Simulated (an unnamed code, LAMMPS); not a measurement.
# Ionic liquid BMIM+ FSI- at 450 K (204 atoms): a short ab initio trajectory, part 2 of 3

Aim: follow ionic liquid BMIM+ FSI- at 450 K (204 atoms) for a short time with forces from DFT, then look at structure and electrons in the last frame.

unnamed code; Kohn-Sham DFT, PBE+D3(BJ), PAW (set soft_2), plane waves.

The cell: 48 C, 18 N, 90 H, 12 S, 24 O and 12 F. The network of contacts between molecules at the start is that of the classical potential that made the cell. The density was typed from a rule of thumb and may lie off the real one at this temperature. The Brillouin zone is sampled at Γ only, in a cell whose shortest periodic width is 13 Å.

So far. Step 3 (Single point at the start): Neighbours are counted within 1.34 Å (H-C), 1.85 Å (C-C), 1.79 Å (C-N), 1.93 Å (O-S), 2.08 Å (N-S), 1.98 Å (F-S).

**4. Dynamics at 450 K**

A Langevin thermostat couples each atom to a heat bath, at the price of damped dynamics. The time step is 0.5 fs, short enough for the stretching of bonds to hydrogen.

The input, input.yaml:

```yaml
crystal:
  lattice:
    - [13.29799, 0.0, 0.0]
    - [0.0, 13.29799, 0.0]
    - [0.0, 0.0, 13.29799]
  atoms:
    [... the 204 atom lines of step 3 ...]
kpoints:
  mp_grid: { grid: [1, 1, 1] }
hamiltonian:
  xc: pbe
  dispersion: d3bj
scf:
  occupations: { method: gaussian, width: 0.025 }
output:
  forces: true
md:
  timestep: 0.5
  n_steps: 110
  ensemble: nvt_langevin
  temperature: 450
  initial_velocities: maxwell_boltzmann
  seed: 3500
```

Run with:

```sh
> dft run input.yaml --threads 4 --pin off --max-ram 8192MiB --backend cpu --events-out ev --progress --plain --runs-dir out
```

Numbers of over 12 decimals in the logs are rounded to 6 here.

The log of the run:

```text
Warning: md: disabling space-group detection — thermal motion breaks the input geometry's symmetry, so no spatial operation reduces the k-mesh or symmetrises the density; time reversal is kept, so that k and −k are solved as one point where they differ and the mesh holds both, and exact exchange and, on two spinor components, a DFT+U term hold to it where the run has them: [...]
[...]
Crystal: 204 atoms, lattice volume = 2351.571 Å³
Basis set: ecut = 420 eV, 45961 PW (Γ), exchange–correlation on 180×180×180 points (8 copies of the dense FFT grid, shifted against one another)
Bands: 540, of which v1, the nominal top of the filled ones, is band 336 counted from 1 (335 counted from 0)
Symmetry: 1 space group operations
k-points: 1
[...]
SCF iter   1: F=—  HF=-54515.874881 eV  |F-HF|=—  |Δ(HF+E_count)|=         —  Δρ=6.20e-3  dr2=2.08e0  ethr=1.77e-3  ⟨swp⟩=6.0  Hψ=2627  notcnv=0  defer=62
[...]
SCF iter  11: F=-54515.100382 eV  HF=-54515.100382 eV  |F-HF|=9.20e-9  |Δ(HF+E_count)|=   1.38e-8  Δρ=1.68e-6  dr2=7.27e-8  ethr=1.49e-11  ⟨swp⟩=2.0  Hψ=1542  notcnv=0
SCF 1 converged in 11 iterations: F = -54515.100382 eV  dr2 = 7.27e-8
[...]
md step     0: t =     0.00 fs  T =   447.8 K  F+E_penalty+E_count = -54515.10038195 eV  E_kin = 11.807901 eV  (11 SCF iters)
[... from here on, the SCF cycles and remarks between the steps are left out ...]
md step     1: t =     0.50 fs  T =   444.0 K  F+E_penalty+E_count = -54514.88371694 eV  E_kin = 11.708311 eV  (9 SCF iters)
md step     2: t =     1.00 fs  T =   441.4 K  F+E_penalty+E_count = -54514.86299745 eV  E_kin = 11.638438 eV  (9 SCF iters)
md step     3: t =     1.50 fs  T =   446.7 K  F+E_penalty+E_count = -54515.02330963 eV  E_kin = 11.778991 eV  (9 SCF iters)
md step     4: t =     2.00 fs  T =   454.2 K  F+E_penalty+E_count = -54515.28927172 eV  E_kin = 11.977783 eV  (9 SCF iters)
md step     5: t =     2.50 fs  T =   461.9 K  F+E_penalty+E_count = -54515.55799121 eV  E_kin = 12.178682 eV  (6 SCF iters)
md step     6: t =     3.00 fs  T =   466.5 K  F+E_penalty+E_count = -54515.76183779 eV  E_kin = 12.301773 eV  (6 SCF iters)
md step     7: t =     3.50 fs  T =   468.7 K  F+E_penalty+E_count = -54515.90318750 eV  E_kin = 12.360152 eV  (6 SCF iters)
md step     8: t =     4.00 fs  T =   472.8 K  F+E_penalty+E_count = -54516.00605563 eV  E_kin = 12.467087 eV  (6 SCF iters)
md step     9: t =     4.50 fs  T =   476.2 K  F+E_penalty+E_count = -54516.10660663 eV  E_kin = 12.556647 eV  (6 SCF iters)
md step    10: t =     5.00 fs  T =   483.6 K  F+E_penalty+E_count = -54516.22853832 eV  E_kin = 12.752380 eV  (9 SCF iters)
md step    11: t =     5.50 fs  T =   492.7 K  F+E_penalty+E_count = -54516.37796198 eV  E_kin = 12.992547 eV  (6 SCF iters)
md step    12: t =     6.00 fs  T =   502.8 K  F+E_penalty+E_count = -54516.57000671 eV  E_kin = 13.258459 eV  (6 SCF iters)
md step    13: t =     6.50 fs  T =   508.4 K  F+E_penalty+E_count = -54516.81943433 eV  E_kin = 13.404919 eV  (6 SCF iters)
md step    14: t =     7.00 fs  T =   524.4 K  F+E_penalty+E_count = -54517.16705306 eV  E_kin = 13.828558 eV  (6 SCF iters)
md step    15: t =     7.50 fs  T =   543.3 K  F+E_penalty+E_count = -54517.61169043 eV  E_kin = 14.327359 eV  (6 SCF iters)
md step    16: t =     8.00 fs  T =   555.3 K  F+E_penalty+E_count = -54518.07795220 eV  E_kin = 14.643647 eV  (6 SCF iters)
md step    17: t =     8.50 fs  T =   566.0 K  F+E_penalty+E_count = -54518.46366410 eV  E_kin = 14.923799 eV  (6 SCF iters)
md step    18: t =     9.00 fs  T =   575.1 K  F+E_penalty+E_count = -54518.67462057 eV  E_kin = 15.165819 eV  (6 SCF iters, 3 dispersion substeps)
md step    19: t =     9.50 fs  T =   573.4 K  F+E_penalty+E_count = -54518.70626253 eV  E_kin = 15.118726 eV  (6 SCF iters, 3 dispersion substeps)
md step    20: t =    10.00 fs  T =   565.3 K  F+E_penalty+E_count = -54518.59804503 eV  E_kin = 14.907011 eV  (9 SCF iters, 3 dispersion substeps)
md step    21: t =    10.50 fs  T =   565.7 K  F+E_penalty+E_count = -54518.38821938 eV  E_kin = 14.917432 eV  (6 SCF iters, 3 dispersion substeps)
md step    22: t =    11.00 fs  T =   549.7 K  F+E_penalty+E_count = -54518.12396074 eV  E_kin = 14.494587 eV  (6 SCF iters, 3 dispersion substeps)
md step    23: t =    11.50 fs  T =   538.8 K  F+E_penalty+E_count = -54517.88994097 eV  E_kin = 14.206966 eV  (6 SCF iters, 3 dispersion substeps)
md step    24: t =    12.00 fs  T =   534.9 K  F+E_penalty+E_count = -54517.74894467 eV  E_kin = 14.104430 eV  (6 SCF iters, 3 dispersion substeps)
md step    25: t =    12.50 fs  T =   527.8 K  F+E_penalty+E_count = -54517.70233344 eV  E_kin = 13.917525 eV  (6 SCF iters, 3 dispersion substeps)
md step    26: t =    13.00 fs  T =   530.8 K  F+E_penalty+E_count = -54517.71880968 eV  E_kin = 13.996635 eV  (6 SCF iters, 3 dispersion substeps)
md step    27: t =    13.50 fs  T =   530.9 K  F+E_penalty+E_count = -54517.75117119 eV  E_kin = 13.999240 eV  (6 SCF iters, 3 dispersion substeps)
md step    28: t =    14.00 fs  T =   528.1 K  F+E_penalty+E_count = -54517.76899255 eV  E_kin = 13.924237 eV  (6 SCF iters, 3 dispersion substeps)
md step    29: t =    14.50 fs  T =   526.9 K  F+E_penalty+E_count = -54517.72830852 eV  E_kin = 13.893965 eV  (6 SCF iters, 3 dispersion substeps)
md step    30: t =    15.00 fs  T =   520.3 K  F+E_penalty+E_count = -54517.58958807 eV  E_kin = 13.720439 eV  (9 SCF iters, 3 dispersion substeps)
md step    31: t =    15.50 fs  T =   510.6 K  F+E_penalty+E_count = -54517.32906555 eV  E_kin = 13.463058 eV  (6 SCF iters, 3 dispersion substeps)
md step    32: t =    16.00 fs  T =   500.2 K  F+E_penalty+E_count = -54516.96444731 eV  E_kin = 13.189415 eV  (6 SCF iters, 3 dispersion substeps)
md step    33: t =    16.50 fs  T =   487.8 K  F+E_penalty+E_count = -54516.56804821 eV  E_kin = 12.863386 eV  (6 SCF iters)
md step    34: t =    17.00 fs  T =   470.1 K  F+E_penalty+E_count = -54516.24027121 eV  E_kin = 12.395756 eV  (6 SCF iters)
md step    35: t =    17.50 fs  T =   458.5 K  F+E_penalty+E_count = -54516.08064743 eV  E_kin = 12.090200 eV  (6 SCF iters)
md step    36: t =    18.00 fs  T =   462.2 K  F+E_penalty+E_count = -54516.14468211 eV  E_kin = 12.188163 eV  (6 SCF iters)
md step    37: t =    18.50 fs  T =   463.8 K  F+E_penalty+E_count = -54516.41964913 eV  E_kin = 12.231091 eV  (6 SCF iters)
md step    38: t =    19.00 fs  T =   481.8 K  F+E_penalty+E_count = -54516.83609895 eV  E_kin = 12.704331 eV  (6 SCF iters)
[...]
md step   103: t =    51.50 fs  T =   470.2 K  F+E_penalty+E_count = -54517.37894865 eV  E_kin = 12.400006 eV  (6 SCF iters)
md step   104: t =    52.00 fs  T =   472.5 K  F+E_penalty+E_count = -54517.45540873 eV  E_kin = 12.459740 eV  (6 SCF iters)
md step   105: t =    52.50 fs  T =   480.5 K  F+E_penalty+E_count = -54517.64550042 eV  E_kin = 12.671325 eV  (6 SCF iters)
md step   106: t =    53.00 fs  T =   490.5 K  F+E_penalty+E_count = -54517.89065406 eV  E_kin = 12.934916 eV  (6 SCF iters)
md step   107: t =    53.50 fs  T =   491.7 K  F+E_penalty+E_count = -54518.13642024 eV  E_kin = 12.964932 eV  (6 SCF iters)
md step   108: t =    54.00 fs  T =   490.3 K  F+E_penalty+E_count = -54518.34625459 eV  E_kin = 12.928791 eV  (6 SCF iters)
md step   109: t =    54.50 fs  T =   493.0 K  F+E_penalty+E_count = -54518.49603630 eV  E_kin = 12.999444 eV  (6 SCF iters)
md step   110: t =    55.00 fs  T =   487.7 K  F+E_penalty+E_count = -54518.58173707 eV  E_kin = 12.859357 eV  (9 SCF iters)
SCF converged after 9 iterations
Free energy (F): -54518.581737 eV
[...]
Internal energy: -54518.581737 eV  (E = F + TS)
E sigma→0 (E₀):  -54518.581737 eV
Fermi energy:    1.670717 eV
[...]
--- Forces (eV/Å), atoms counted from 1 ---
  atom   1  C     -1.28537832    -1.31580318    -1.01553461
  atom   2  C     -1.47923760    -0.27608457     0.26664973
  atom   3  C      0.55554945     0.73774766    -1.72373159
  atom   4  C      0.55321313     0.70872164     2.25050856
  atom   5  N     -0.46109094    -0.94790810    -0.72264904
  atom   6  C     -2.41011912     2.92021637    -0.71866439
  atom   7  C      0.71876186    -0.40826355     0.42590227
  atom   8  N      2.05090214    -0.55761996    -0.33534700
  atom   9  C      0.43129355     1.00972220    -0.01161761
  atom  10  C      0.36093641     1.05623326     0.12269470
  atom  11  H      0.21840734     0.24889120    -0.21286764
  atom  12  H      0.28836310     0.89313318     1.16006072
  atom  13  H      0.73633332     0.13814308    -0.26604648
  atom  14  H      0.63579790    -0.00713098     0.18854369
[...]
atom 203  O     -0.02132779     1.43899007     0.44311050
  atom 204  F      0.92053398    -0.24931048     0.16316027
  max |Σ_I F_I| component: 1.31e-4 eV/Å
--- MD trajectory: 110 steps, t = 0.0 → 55.0 fs ---
  final state: T = 487.7 K   F+E_penalty+E_count = -54518.58173707 eV   E_kin = 12.859357 eV
```

Run time: 31 min. Hardware: 4 threads of Arm Neoverse V2, shared host; peak memory 3.7 GiB.

The program notes that it switched symmetry off.

The trajectory, sampled:

| time (fs) | T (K) | potential (meV/atom) |
| --- | --- | --- |
| 0.0 | 448 | 0.0 |
| 3.5 | 469 | -3.9 |
| 7.5 | 543 | -12.3 |
| 11.0 | 550 | -14.8 |
| 14.5 | 527 | -12.9 |
| 18.5 | 464 | -6.5 |
| 22.0 | 501 | -11.1 |
| 25.5 | 537 | -16.7 |
| 29.5 | 475 | -10.5 |
| 33.0 | 493 | -13.4 |
| 36.5 | 523 | -18.1 |
| 40.5 | 487 | -16.0 |
| 44.0 | 497 | -17.9 |
| 47.5 | 498 | -16.5 |
| 51.5 | 470 | -11.2 |
| 55.0 | 488 | -17.1 |

Mean square displacement from the first frame to the last: C 0.095 Å², N 0.065 Å², H 0.37 Å², S 0.021 Å², O 0.050 Å², F 0.11 Å².

Mean square displacement against time lag:

| time lag (fs) | C (Å²) | F (Å²) | H (Å²) | N (Å²) | O (Å²) | S (Å²) |
| --- | --- | --- | --- | --- | --- | --- |
| 0.5 | 2.5e-5 | 2.1e-5 | 3.0e-4 | 2.7e-5 | 2.0e-5 | 9.4e-6 |
| 1.5 | 2.3e-4 | 1.9e-4 | 0.00260 | 2.4e-4 | 1.8e-4 | 8.4e-5 |
| 2.5 | 6.2e-4 | 5.4e-4 | 0.00693 | 6.7e-4 | 4.9e-4 | 2.3e-4 |
| 3.5 | 0.00119 | 0.00105 | 0.0128 | 0.00131 | 9.5e-4 | 4.5e-4 |
| 5.0 | 0.00232 | 0.00214 | 0.0232 | 0.00261 | 0.00189 | 8.9e-4 |
| 6.0 | 0.00324 | 0.00307 | 0.0306 | 0.00368 | 0.00267 | 0.00126 |
| 7.0 | 0.00427 | 0.00416 | 0.0380 | 0.00489 | 0.00357 | 0.00167 |
| 8.0 | 0.00539 | 0.00542 | 0.0453 | 0.00621 | 0.00457 | 0.00211 |
| 9.5 | 0.00720 | 0.00758 | 0.0563 | 0.00835 | 0.00623 | 0.00283 |
| 10.5 | 0.00849 | 0.00921 | 0.0639 | 0.00985 | 0.00743 | 0.00333 |
| 11.5 | 0.00982 | 0.0110 | 0.0717 | 0.0114 | 0.00870 | 0.00383 |
| 12.5 | 0.0112 | 0.0129 | 0.0795 | 0.0129 | 0.0100 | 0.00433 |
| 14.0 | 0.0132 | 0.0159 | 0.0909 | 0.0153 | 0.0120 | 0.00506 |
| 15.0 | 0.0146 | 0.0181 | 0.0977 | 0.0168 | 0.0134 | 0.00552 |
| 16.0 | 0.0159 | 0.0204 | 0.104 | 0.0184 | 0.0148 | 0.00595 |
| 17.0 | 0.0172 | 0.0228 | 0.108 | 0.0199 | 0.0162 | 0.00636 |
| 18.5 | 0.0191 | 0.0264 | 0.114 | 0.0221 | 0.0183 | 0.00693 |
| 19.5 | 0.0204 | 0.0290 | 0.117 | 0.0236 | 0.0197 | 0.00728 |
| 20.5 | 0.0216 | 0.0316 | 0.120 | 0.0251 | 0.0210 | 0.00762 |
| 21.5 | 0.0229 | 0.0342 | 0.124 | 0.0266 | 0.0223 | 0.00793 |
| 23.0 | 0.0249 | 0.0382 | 0.132 | 0.0288 | 0.0242 | 0.00839 |
| 24.0 | 0.0262 | 0.0409 | 0.138 | 0.0303 | 0.0255 | 0.00868 |
| 25.0 | 0.0276 | 0.0436 | 0.145 | 0.0317 | 0.0266 | 0.00897 |
| 26.0 | 0.0290 | 0.0463 | 0.153 | 0.0332 | 0.0278 | 0.00925 |
| 27.5 | 0.0313 | 0.0503 | 0.164 | 0.0353 | 0.0295 | 0.00965 |

The drift taken off is the plain mean over atoms, not the centre of mass, so with hydrogen in the cell the heavy atoms' values at short lags are too large.

Over the second half of 55 fs the temperature averages 492 K with swings of 15 K r.m.s. From first frame to last H has the largest mean square displacement, 0.37 Å² at the end; the farthest move is 1.47 Å. The run spans 0.06 ps, too short for its means to be equilibrium values.

**5. Structure statistics late in the run**

The g(r) is a mean over the second half; what follows it is taken at the last frame.

Bonds before and after, by the cutoffs listed below:

| pair | bonds before | bonds after | mean before (Å) | mean after (Å) | spread before (Å) | spread after (Å) |
| --- | --- | --- | --- | --- | --- | --- |
| H-C | 90 | 90 | 1.087 | 1.097 | 0.037 | 0.032 |
| C-C | 24 | 24 | 1.485 | 1.501 | 0.067 | 0.088 |
| C-N | 36 | 36 | 1.396 | 1.391 | 0.056 | 0.062 |
| O-S | 24 | 24 | 1.454 | 1.454 | 0.024 | 0.026 |
| N-S | 12 | 12 | 1.568 | 1.606 | 0.044 | 0.042 |
| F-S | 12 | 12 | 1.594 | 1.596 | 0.042 | 0.050 |

Density 1.35 g/cm³, 11.53 Å³ an atom.

Mean of 15 frames. Pair distribution functions g(r), in bins of 0.2 Å:

| r (Å) | total | H-H | H-C | H-O | H-N | H-F | H-S |
| --- | --- | --- | --- | --- | --- | --- | --- |
| 1.00 | 1.80 | 0.00 | 8.68 | 0.00 | 0.00 | 0.00 | 0.00 |
| 1.20 | 1.56 | 0.00 | 7.42 | 0.00 | 0.00 | 0.00 | 0.00 |
| 1.40 | 1.46 | 0.00 | 0.00 | 0.00 | 0.00 | 0.00 | 0.00 |
| 1.60 | 0.86 | 0.68 | 0.00 | 0.00 | 0.00 | 0.00 | 0.00 |
| 1.80 | 0.66 | 3.15 | 0.00 | 0.02 | 0.00 | 0.03 | 0.00 |
| 2.00 | 0.47 | 0.34 | 0.76 | 0.21 | 2.68 | 0.23 | 0.00 |
| 2.20 | 1.46 | 0.59 | 3.08 | 0.54 | 4.25 | 0.68 | 0.00 |
| 2.40 | 0.91 | 1.51 | 0.43 | 0.90 | 0.03 | 0.85 | 0.00 |
| 2.60 | 1.14 | 1.77 | 0.74 | 1.14 | 0.31 | 0.82 | 0.05 |
| 2.80 | 0.80 | 1.22 | 1.47 | 0.88 | 0.44 | 0.66 | 0.15 |
| 3.00 | 0.85 | 1.29 | 1.08 | 0.98 | 0.51 | 0.44 | 0.49 |
| 3.20 | 0.99 | 1.15 | 1.36 | 1.06 | 0.95 | 0.66 | 1.12 |
| 3.40 | 0.85 | 0.92 | 1.17 | 0.85 | 0.88 | 0.73 | 0.94 |
| 3.60 | 0.88 | 0.88 | 0.83 | 0.85 | 0.54 | 0.88 | 1.38 |
| 3.80 | 0.89 | 1.00 | 0.80 | 0.73 | 0.89 | 0.86 | 1.23 |
| 4.00 | 0.92 | 0.88 | 0.94 | 1.06 | 0.99 | 0.81 | 1.25 |
| 4.20 | 1.01 | 0.90 | 0.94 | 1.17 | 1.12 | 1.05 | 1.04 |
| 4.40 | 0.93 | 0.77 | 0.81 | 0.97 | 1.11 | 1.06 | 0.83 |
| 4.60 | 1.03 | 0.89 | 0.97 | 1.02 | 1.11 | 1.10 | 0.90 |
| 4.80 | 1.03 | 1.09 | 1.07 | 1.01 | 0.98 | 1.34 | 0.98 |
| 5.00 | 1.06 | 1.04 | 1.00 | 1.21 | 1.04 | 1.05 | 1.19 |
| 5.20 | 1.00 | 1.01 | 0.90 | 0.94 | 1.15 | 0.85 | 1.31 |
| 5.40 | 1.04 | 0.95 | 1.02 | 1.05 | 1.10 | 1.02 | 1.07 |
| 5.60 | 1.09 | 0.93 | 1.07 | 1.12 | 0.89 | 1.21 | 1.29 |
| 5.80 | 1.06 | 1.00 | 0.95 | 1.13 | 1.02 | 1.06 | 1.34 |
| 6.00 | 1.02 | 1.06 | 0.92 | 1.05 | 1.02 | 1.00 | 1.15 |
| 6.20 | 1.01 | 0.91 | 0.89 | 1.25 | 0.99 | 1.05 | 1.14 |
| 6.40 | 1.02 | 0.97 | 0.99 | 1.12 | 0.98 | 0.89 | 1.00 |

Bonds by pair of elements; cutoffs follow the first minimum of g(r), held within bounds set by covalent radii, and pairs that aren't listed don't count as bonded:

| pair A-B | cutoff (Å) | bonds | mean length (Å) | spread (Å) | shortest (Å) | B about A | A about B |
| --- | --- | --- | --- | --- | --- | --- | --- |
| H-C | 1.34 | 90 | 1.10 | 0.032 | 1.04 | 1 | 1.88 |
| C-C | 1.85 | 24 | 1.50 | 0.088 | 1.32 | 1 | 1 |
| C-N | 1.79 | 36 | 1.39 | 0.062 | 1.26 | 0.75 | 2 |
| O-S | 1.93 | 24 | 1.45 | 0.026 | 1.42 | 1 | 2 |
| N-S | 2.08 | 12 | 1.61 | 0.042 | 1.54 | 0.667 | 1 |
| F-S | 1.98 | 12 | 1.60 | 0.05 | 1.54 | 1 | 1 |

How many atoms have how many bonded neighbours:

| element | mean | 1 | 2 | 3 | 4 |
| --- | --- | --- | --- | --- | --- |
| C | 3.62 | 0 | 0 | 18 | 30 |
| F | 1 | 12 | 0 | 0 | 0 |
| H | 1 | 90 | 0 | 0 | 0 |
| N | 2.67 | 0 | 6 | 12 | 0 |
| O | 1 | 24 | 0 | 0 | 0 |
| S | 4 | 0 | 0 | 0 | 12 |

Bond angles, per cent of each kind in bins of 5°:

| angle (°) | C-C-H | H-C-H | H-C-N | C-N-C | F-S-O |
| --- | --- | --- | --- | --- | --- |
| 90–95 | 0.0 | 3.7 | 0.0 | 0.0 | 0.0 |
| 95–100 | 2.2 | 5.6 | 0.0 | 0.0 | 16.7 |
| 100–105 | 12.2 | 27.8 | 11.1 | 5.6 | 29.2 |
| 105–110 | 28.9 | 33.3 | 25.9 | 16.7 | 45.8 |
| 110–115 | 31.1 | 24.1 | 16.7 | 11.1 | 4.2 |
| 115–120 | 8.9 | 5.6 | 14.8 | 5.6 | 4.2 |
| 120–125 | 3.3 | 0.0 | 13.0 | 25.0 | 0.0 |
| 125–130 | 6.7 | 0.0 | 16.7 | 30.6 | 0.0 |
| 130–135 | 2.2 | 0.0 | 1.8 | 5.6 | 0.0 |
| 135–140 | 3.3 | 0.0 | 0.0 | 0.0 | 0.0 |
| 140–145 | 1.1 | 0.0 | 0.0 | 0.0 | 0.0 |

Bond angles (no mean is given where the spread exceeds 20°):

| angle | count | mean (°) | spread (°) |
| --- | --- | --- | --- |
| C-C-H | 90 | 113 | 9.1 |
| H-C-H | 54 | 107 | 5.5 |
| H-C-N | 54 | 115 | 8.5 |
| C-N-C | 36 | 120 | 8.8 |
| F-S-O | 24 | 104 | 4.4 |

Bond length by coordination (bonds to H left out):

| element | coordination | atoms | mean bond length (Å) |
| --- | --- | --- | --- |
| C | 3 | 18 | 1.36 |
| C | 4 | 30 | 1.52 |
| N | 2 | 6 | 1.61 |
| N | 3 | 12 | 1.39 |

Rings of the network by King's shortest-path rule, up to 12 atoms, one path for each pair of neighbours; H, halogens, alkali and alkaline-earth atoms are left out, and the last column divides by all other atoms, bonded or not:

| ring size (atoms) | rings | per network atom |
| --- | --- | --- |
| 5 | 6 | 0.059 |

With the cutoffs above, 62 % of C atoms have 4, all F atoms have 1, all H atoms have 1 and 67 % of N atoms have 3 bonded neighbours. The C-C-H angle averages 113° with a spread of 9°. All rings counted have 5 atoms.

(Part 2 of 3 ends here.)

[Logs are printed without paths, hosts, clocks, repeated set-up lines and the standing remarks that a program may print on its own settings, such as how far it seeks lower states.]

[Hosts, paths, dates, database ids (printed as entryN), source tags and the programs' standing remarks are cut or masked in the printed files.]
